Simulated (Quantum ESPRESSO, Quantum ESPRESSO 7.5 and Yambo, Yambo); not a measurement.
**Ti2CO2 (MXene monolayer): G0W0 on several meshes in Yambo**

Wanted: mesh dependence and cost of G0W0 for Ti2CO2 (MXene monolayer).

Program: Quantum ESPRESSO 7.5 and Yambo 5.3.0. Level of theory: PBE and many-body steps on it, plane waves. Results are calculated unless marked as measured.

## Step 1: Set-up

The cell holds 5 atoms: 1 C, 2 Ti and 2 O. Cell: a = 3.029 Å, b = 3.029 Å, c = 18.000 Å, α = 90.0°, β = 90.0°, γ = 120.0°. Vacuum lies along c.

The structure was relaxed with PBE. The runs that relaxed it are not among those shown.

## Step 2: Empty states on the mesh, 9×9×1 mesh, 210 bands

This step: Quantum ESPRESSO 7.5; DFT, PBE, plane waves, norm-conserving pseudopotentials.

The sums over transitions need many empty states on a uniform mesh; this step solves for them.

pw.in

```
&control
  calculation = 'nscf'
  prefix = 'x'
  outdir = 'o'
  pseudo_dir = 'pseudo'
/
&system
  ibrav = 0
  nat = 5
  ntyp = 3
  ecutwfc = 76.0
  nbnd = 210
  force_symmorphic = .true.
/
&electrons
  conv_thr = 1e-9
  electron_maxstep = 80
  diago_full_acc = .true.
  diago_thr_init = 5e-6
/
ATOMIC_SPECIES
  C 12.011 C.upf
  Ti 47.867 Ti.upf
  O 15.999 O.upf
CELL_PARAMETERS angstrom
  3.0291319130 -0.0000000002 0.0000000000
  -1.5145659563 2.6233051882 0.0000000000
  0.0000000000 0.0000000000 18.0000000000
ATOMIC_POSITIONS crystal
  C 0.0000000000 0.0000000000 0.5000000000
  Ti 0.3333333333 0.6666666667 0.5725987527
  Ti 0.6666666667 0.3333333333 0.4274012473
  O 0.6666666667 0.3333333333 0.6228029936
  O 0.3333333333 0.6666666667 0.3771970064
K_POINTS automatic
  9 9 1 0 0 0
```

On the command line:

```bash
$ OMP_NUM_THREADS=1 mpirun -n 8 pw.x -nk 4 -in pw.in > pw.out
```

The log of the run:

```text
Program PWSCF v.7.5 starts

     This program is part of the open-source Quantum ESPRESSO suite
     for quantum simulation of materials; please cite
         "P. Giannozzi et al., J. Phys.:Condens. Matter 21 395502 (2009);
         "P. Giannozzi et al., J. Phys.:Condens. Matter 29 465901 (2017);
         "P. Giannozzi et al., J. Chem. Phys. 152 154105 (2020);
     in publications or presentations arising from this work. More details at

     Atomic positions and unit cell read from directory:
     o/x.save/

     Message from routine setup:
[...]
k = 0.0000 0.2566 0.0000 ( 10770 PWs)   bands (ev):

[...]
29.1540  29.8935  30.0464  30.2684  30.2743  31.5084  32.0281  32.3063
     [... 15 further rows ...]
    68.3278  68.4010  68.6531  68.6531  68.8728  69.2332  69.7139  69.8569
    70.0349  70.2970

          k = 0.0000 0.3849 0.0000 ( 10776 PWs)   bands (ev):

     [... further k-points ...]

     highest occupied, lowest unoccupied level (ev):     0.7887    1.1487

     XML data file, pseudopotentials, collected wavefunctions

=------------------------------------------------------------------------------=
   JOB DONE.
=------------------------------------------------------------------------------=
```

Run time: 23 s. Hardware: 8 MPI ranks of Intel Xeon at 2.60GHz (Ice Lake), shared host; peak memory 1.3 GiB; 3 min of CPU time.

This step gave:

- gap: 0.3600 eV
- k of the valence top: 0, 0, 0
- k of the conduction bottom: 0, 0.4444, 0
- least direct gap: 0.6499 eV
- k points computed: 12
- lowest point of the top converged band, above the valence top: 64.9001 eV

On this mesh the gap is 0.360 eV.

The density comes from a self-consistent run that is not shown.

## Step 3: Conversion and set-up

This step: Yambo 5.3.0; conversion and set-up on PBE, plane waves, norm-conserving pseudopotentials.

The states are converted to the many-body program's format and the q mesh is built.

On the command line:

```bash
$ (cd o/x.save; p2y > p2y.log; mv SAVE ../..); yambo > setup.log
```

The log of the run:

```text
 Yambo, version 5.3.0

 [02] CORE Variables Setup
 =========================

  [02.01] Unit cells
  ==================

  Cell kind             :  HCP
  Atoms in the cell     :  C  Ti  O
  number of C  atoms    :  1
  number of Ti atoms    :  2
  number of O  atoms    :  2

  List of atomic masses
  Mass of C     :  12.01100
  Mass of Ti    :  47.86700
  Mass of O     :  15.99900

  List of atomic coordinates    : [cc]
  C1       :   0.00000   0.00000  17.00754  order 1
  Ti1       : -0.34248E-10   3.3049       19.477      order 2
[...]
K/Q-points units:
 rlu = crystal or reduced units; cc = cartesian coordinates; iku = interal k-units

 Q [ 1]         [rlu]:  0.000000  0.000000  0.000000
 Q [ 2]         [rlu]: -0.30039E-17  0.11111       0.0000
 Q [ 3]         [rlu]: -0.60078E-17  0.22222       0.0000
[...]
Q [ 8]         [rlu]:  0.111111  0.333333  0.000000
 Q [ 9]         [rlu]:  0.111111  0.444444  0.000000
 Q [10]         [rlu]:  0.222222  0.222222  0.000000
 Q [11]         [rlu]:  0.222222  0.333333  0.000000
 Q [12]         [rlu]:  0.333333  0.333333  0.000000

  [03.01] X indexes
  =================

   [03.01.01] Sigma indexes
   ========================

 [06] Game Over & Game summary
```

## Step 4: 9×9×1

Now the one-shot GW correction: screening in the RPA, then the self-energy of the levels asked for.

This step: G0W0 on PBE, plane waves, norm-conserving pseudopotentials.

gw2.in

```
HF_and_locXC
gw0
dyson
ppa
em1d
rim_cut
rim_w
RandQpts= 3000000
RandGvec= 100 RL
CUTGeo= "slab z"
RandGvecW= 9 RL
EXXRLvcs= 76 Ry
VXCRLvcs= 304 Ry
Chimod= "HARTREE"
% BndsRnXp
 1 | 108 |
%
NGsBlkXp= 8 Ry
% LongDrXp
 1 | 1 | 0 |
%
% GbndRnge
 1 | 108 |
%
DysSolver= "n"
ExtendOut
PPAPntXp= 27.21138 eV
% QPkrange
 1 | 1 | 19 | 22 |
 5 | 5 | 19 | 22 |
%
```

On the command line:

```bash
$ OMP_NUM_THREADS=1 mpirun -n 8 yambo -F gw2.in -J gw2 -C gw2 > gw2.log
```

The log of the run:

```text
 Yambo, version 5.3.0

 [02] CORE Variables Setup
 =========================

  [... cell, symmetries and grids as in the set-up ...]

  [02.05] Energies & Occupations
  ==============================

  [X] === General ===
  [X] Electronic Temperature                        :  0.000000  0.000000 [eV K]
  [X] Bosonic    Temperature                        :  0.000000  0.000000 [eV K]
  [X] Finite Temperature mode                       : no
  [X] El. density                                   :  0.27965E+24 [cm-3]
  [X] Fermi Level                                   :  0.788688 [eV]

  [X] === Gaps and Widths ===
  [X] Conduction Band Min                           :  0.359985 [eV]
  [X] Valence Band Max                              :  0.000000 [eV]
  [X] Filled Bands                                  :  20
  [X] Empty Bands                                   :   21  210
  [X] Direct Gap                                    :  0.649931 [eV]
  [X] Direct Gap localized at k                     :  1
  [X] Indirect Gap                                  :  0.359985 [eV]
  [X] Indirect Gap between kpts                     :   1   5
  [X] Last valence band width                       :  2.814646 [eV]
  [X] 1st conduction band width                     :  0.789666 [eV]

 [03] Transferred momenta grid and indexing
 ==========================================

 IBZ Q-points                                      :  12
 BZ  Q-points                                      :   81

 K/Q-points units:
 rlu = crystal or reduced units; cc = cartesian coordinates; iku = interal k-units

 Q [ 1]         [rlu]:  0.000000  0.000000  0.000000
 Q [ 2]         [rlu]: -0.30039E-17  0.11111       0.0000
 Q [ 3]         [rlu]: -0.60078E-17  0.22222       0.0000
 Q [ 4]         [rlu]: -0.90117E-17  0.33333       0.0000
 Q [ 5]         [rlu]: -0.12016E-16  0.44444       0.0000
 Q [ 6]         [rlu]:  0.111111  0.111111  0.000000
 Q [ 7]         [rlu]:  0.111111  0.222222  0.000000
 Q [ 8]         [rlu]:  0.111111  0.333333  0.000000
 Q [ 9]         [rlu]:  0.111111  0.444444  0.000000
 Q [10]         [rlu]:  0.222222  0.222222  0.000000
 Q [11]         [rlu]:  0.222222  0.333333  0.000000
 Q [12]         [rlu]:  0.333333  0.333333  0.000000

 [04] Coloumb potential Random Integration (RIM)
 ===============================================

 Performing RIM of v_slab

  [04.01] RIM initialization
  ==========================

  * Diagonal components only detected *

  8 x (sBL volume)        :  0.025381 [a.u.]
  sBZ random points       :  3000000
  Points outside the sBZ  :  24000829
  RL volume               :  0.256982 [a.u.]
  Integrated volume       :  0.256974 [a.u.]

  [04.02] RIM integrals
  =====================

  Gamma point sphere radius             :  0.033067 [a.u.]
  Points outside the sphere             :  2398884
  [Int_sBZ(q=0) 1/q^2]*(Vol_sBZ)^(-1/3) =:  7.501542
                                 should be <:  7.795600

  Summary of Coulomb integrals for non-metallic bands |Q|[au] RIM/Bare

  Q [1] 0.100000E-4 0.962279 * Q [2] 0.140828 1.003926
  Q [6] 0.243922 1.026489 * Q [3] 0.281656 1.024712
  Q [7] 0.372596 1.018044 * Q [4] 0.422485 1.014796
  Q [10] 0.487843 1.011456 * Q [8] 0.507763 1.010639
  Q [5] 0.563313 1.008724 * Q [11] 0.613856 1.007362
  Q [9] 0.645356 1.006671 * Q [12] 0.731765 1.005179
  Non-periodic chartesian directions : none
  Optical renormalization            :  34.01507 [au]
  Polarizability dimension           : length

 [05] Coloumb potential CutOffslab
 =================================

 Cut directionsZ
 Slab Cutoff:Z
 Symmetry test passed : yes

 [06] Dipoles
 ============

  [06.01] Setup: observables and procedures
  =========================================

  [WARNING] [x,Vnl] slows the Dipoles computation. To neglect it rename the ns.kb_pp file

 [07] Dynamic Dielectric Matrix (PPA)
 ====================================

 [SLK-Inversion]  Pools        :  2
 [SLK-Inversion]  BLACS grid   :  2  2

[...]
BZ energy Double Grid                            : no
  BZ energy DbGd points                            : 0
  BZ Q point size factor                           : -1.000000
  X Optical Averaged directions                    : none

 [08] Local Exchange-Correlation + Non-Local Fock
 ================================================

 [VXC] Plane waves :   86337
 [EXS] Plane waves :  10745

 QP @ state[ 1 ] K range:  1  1
 QP @ state[ 1 ] b range:  19  22
 QP @ state[ 2 ] K range:   5   5
 QP @ state[ 2 ] b range:  19  22

 [xc] Functional : Perdew, Burke & Ernzerhof(X)+Perdew, Burke & Ernzerhof(C)
 [xc] LIBXC used to calculate xc functional
  PP Number of Atomic Species                      :  3
  NLCC RL compoments                               :   86337
  PP Number of Atomic Species                      :  3
  NLCC RL compoments                               :   86337

 [xc] E_xc :  -23.30787 [Ha]
      E_xc :  -46.61575 [Ry]

  Local XC kind (lXC) : Perdew, Burke & Ernzerhof(X)+Perdew, Burke & Ernzerhof(C)
  Non-Local XC kind (nlXC) : Hartree-Fock

  Corrections @ K [1] :  [eV]
 <19|nlXC|19> = -18.33293 -0.18134E-17 <19|lXC|19> = -17.47695  0.000000
 <20|nlXC|20> = -18.33293  0.68642E-17 <20|lXC|20> = -17.47695  0.000000
 <21|nlXC|21> = -12.84334  0.26556E-17 <21|lXC|21> = -19.73059  0.000000
 <22|nlXC|22> = -12.84335 -0.27209E-17 <22|lXC|22> = -19.73059 -0.75527E-15

  Corrections @ K [5] :  [eV]
 <19|nlXC|19> = -19.71476  0.57288E-17 <19|lXC|19> = -16.93798 -0.47204E-16
 <20|nlXC|20> = -18.40304  0.15666E-16 <20|lXC|20> = -16.60656 -0.43332E-16
 <21|nlXC|21> = -13.15493  0.44596E-18 <21|lXC|21> = -18.77189  0.000000
 <22|nlXC|22> = -12.24535  0.56936E-18 <22|lXC|22> = -20.26081  0.000000

 [09] Dyson equation: Newton solver
 ==================================

  [09.01] RIM-W interpolation
  ===========================

  [WARNING] RIM-W works only for 2D semiconductors with slab cutoff
  Found compatible q grid: 2D
  q_min[ 1 ]:  0.11111      0.31452E-11   0.0000     [rlu]
   0.111111  0.055556  0.000000 [iku]
  q_min[ 2 ]:  0.26210E-11  0.11111       0.0000     [rlu]
   0.11092E-10  0.11111       0.0000     [iku]
  G-vectors :   9
  G-vectors loaded:   63
  Number of interpolated frequencies:  2

  Evaluating coefficients q = 0
  Evaluating coefficients q = 0

  [09.02] RIM-W integrals
  =======================

  8 x (sBL volume)        :  0.025381 [a.u.]
  sBZ random points       :  3000000
  Points outside the sBZ  :  24000829
  RL volume               :  0.256982 [a.u.]
  Integrated volume       :  0.256974 [a.u.]

  [09.03] RIM integrals
  =====================

  Comparison between head Wc = W - v averages: < Wc > [au] RIM-W/RIM

   < -Wc [Q = 1] > 0.372476E-1 0.112318E-3 * < -Wc [Q = 2] > 0.004755 0.004617
   < -Wc [Q = 3] > 0.901262E-3 0.884568E-3 * < -Wc [Q = 4] > 0.321095E-3 0.318129E-3
   < -Wc [Q = 5] > 0.151886E-3 0.151087E-3 * < -Wc [Q = 6] > 0.001295 0.001265
   < -Wc [Q = 7] > 0.443738E-3 0.438891E-3 * < -Wc [Q = 8] > 0.199591E-3 0.198421E-3
   < -Wc [Q = 9] > 0.105573E-3 0.105180E-3 * < -Wc [Q = 10] > 0.221732E-3 0.220375E-3
   < -Wc [Q = 11] > 0.120785E-3 0.120318E-3 * < -Wc [Q = 12] > 0.744763E-4 0.742576E-4

  Comparison between head Wc = W - v averages: < Wc > [au] RIM-W/RIM

   < -Wc [G = 1,G`=0] > 0.372476E-1 0.112318E-3 * < -Wc [G = 2,G`=0] >-0.001766 0.000000
   < -Wc [G = 3,G`=0] >-0.001766 0.000000 * < -Wc [G = 4,G`=0] > 0.214543E-4  0.00000
   < -Wc [G = 5,G`=0] > 0.214589E-4  0.00000 * < -Wc [G = 6,G`=0] > 0.114869E-3  0.00000
   < -Wc [G = 7,G`=0] > 0.114865E-3  0.00000 * < -Wc [G = 8,G`=0] >-0.229472E-4  0.00000
   < -Wc [G = 9,G`=0] >-0.229478E-4  0.00000

 [10] G0W0 (W PPA)
 =================

 [  GW  ] Bands range     :    1  108
 [GW/PPA] G damping       :  0.100000 [eV]

 QP @ state[ 1 ] K range:  1  1
 QP @ state[ 1 ] b range:  19  22
 QP @ state[ 2 ] K range:   5   5
 QP @ state[ 2 ] b range:  19  22

  Sc/G bands                                       :    1  108
  Sc/G damping                                     :  0.100000 ev
  Sc bands terminator                              : no
  Sx RL components                                 :  10745

  QP @ state[ 1 ] K range                          :  1  1
  QP @ state[ 1 ] b range                          :  19  22
  QP @ state[ 2 ] K range                          :   5   5
  QP @ state[ 2 ] b range                          :  19  22
  GF energies kind                                 : Perdew, Burke & Ernzerhof(X)+Perdew, Burke & Ernzerhof(C)
  GF WF`s kind                                     : Perdew, Burke & Ernzerhof(X)+Perdew, Burke & Ernzerhof(C)
  Xs energies kind                                 : Perdew, Burke & Ernzerhof(X)+Perdew, Burke & Ernzerhof(C)
  Xs WF`s kind                                     : Perdew, Burke & Ernzerhof(X)+Perdew, Burke & Ernzerhof(C)

 [14] Game Over & Game summary
```

This step gave:

```yaml
g0w0_gap_on_the_points_computed: 1.110 eV
starting_gap_on_the_mesh: 0.3600 eV
k_of_the_valence_top: 0, 0, 0
k_of_the_conduction_bottom: 0, 0.4444, 0
least_direct_g0w0_gap_on_the_computed_points: 1.592 eV
z_at_the_valence_top: 0.7093
z_at_the_conduction_bottom: 0.6987
```

The gap on the mesh goes from 0.36 eV to 1.11 eV, a correction of +0.75 eV.

## Step 5: Empty states on the mesh, 6×6×1 mesh, 108 bands

This step: Quantum ESPRESSO 7.5; DFT, PBE, plane waves, norm-conserving pseudopotentials.

Changes to pw.in since step 2:

```diff
@@ -11,3 +11,3 @@
   ecutwfc = 76.0
-  nbnd = 210
+  nbnd = 108
   force_symmorphic = .true.
@@ -35,2 +35,2 @@
 K_POINTS automatic
-  9 9 1 0 0 0
+  6 6 1 0 0 0
```

On the command line:

```bash
$ OMP_NUM_THREADS=1 mpirun -n 8 pw.x -nk 4 -in pw.in > pw.out
```

The log of the run:

```text
[banner, memory and clock lines left out]
Program PWSCF v.7.5 starts

     Atomic positions and unit cell read from directory:
     o/x.save/

     Message from routine setup:
     using ibrav=0 with symmetry is DISCOURAGED, use correct ibrav instead

     bravais-lattice index     =            0
     lattice parameter (alat)  =       5.7242  a.u.
     unit-cell volume          =     965.2418 (a.u.)^3
     number of atoms/cell      =            5
     number of atomic types    =            3
     number of electrons       =        40.00
[...]
37.6312  37.6312  37.9703  38.1806

          k = 0.0000 0.1925 0.0000 ( 10750 PWs)   bands (ev):

[...]
37.6966  38.1943  38.2895  38.6813

          k = 0.0000 0.3849 0.0000 ( 10776 PWs)   bands (ev):

[...]
35.2316  35.3667  35.9314  36.4573  36.5341  36.9639  37.2207  37.4251
    37.9958  38.1469  38.3436  38.5693  38.7629  39.1223  39.6464  39.7032
    39.9202  39.9412  40.4727  40.6981

          k =-0.0000-0.5774 0.0000 ( 10810 PWs)   bands (ev):

     [... further k-points ...]

     highest occupied, lowest unoccupied level (ev):     0.7887    1.1335

     XML data file, pseudopotentials, collected wavefunctions
```

Elapsed: 7.7 s, on 8 MPI ranks; peak memory 0.9 GiB; 60 s of CPU time.

Numbers from this step:

* gap: 0.3448 eV
* k of the valence top: 0, 0, 0
* k of the conduction bottom: 0, -0.5, 0
* least direct gap: 0.6499 eV
* k points computed: 7
* lowest point of the top converged band, above the valence top: 37.39 eV

On this mesh the gap is 0.345 eV.

(Continued in part 2 of 2.)

[Paths, hosts, dates, memory and timing lines, banners, echoed tables and standing remarks are left out of the program output.]

[Logs are printed without paths, hosts, clocks, repeated set-up lines and the standing remarks that a program may print on its own settings, such as how far it seeks lower states.]

[Runs of the session that timed out or met a known fault of the program may be left out.]

[Hosts, paths, dates, database ids (printed as entryN), source tags and the programs' standing remarks are cut or masked in the printed files.]
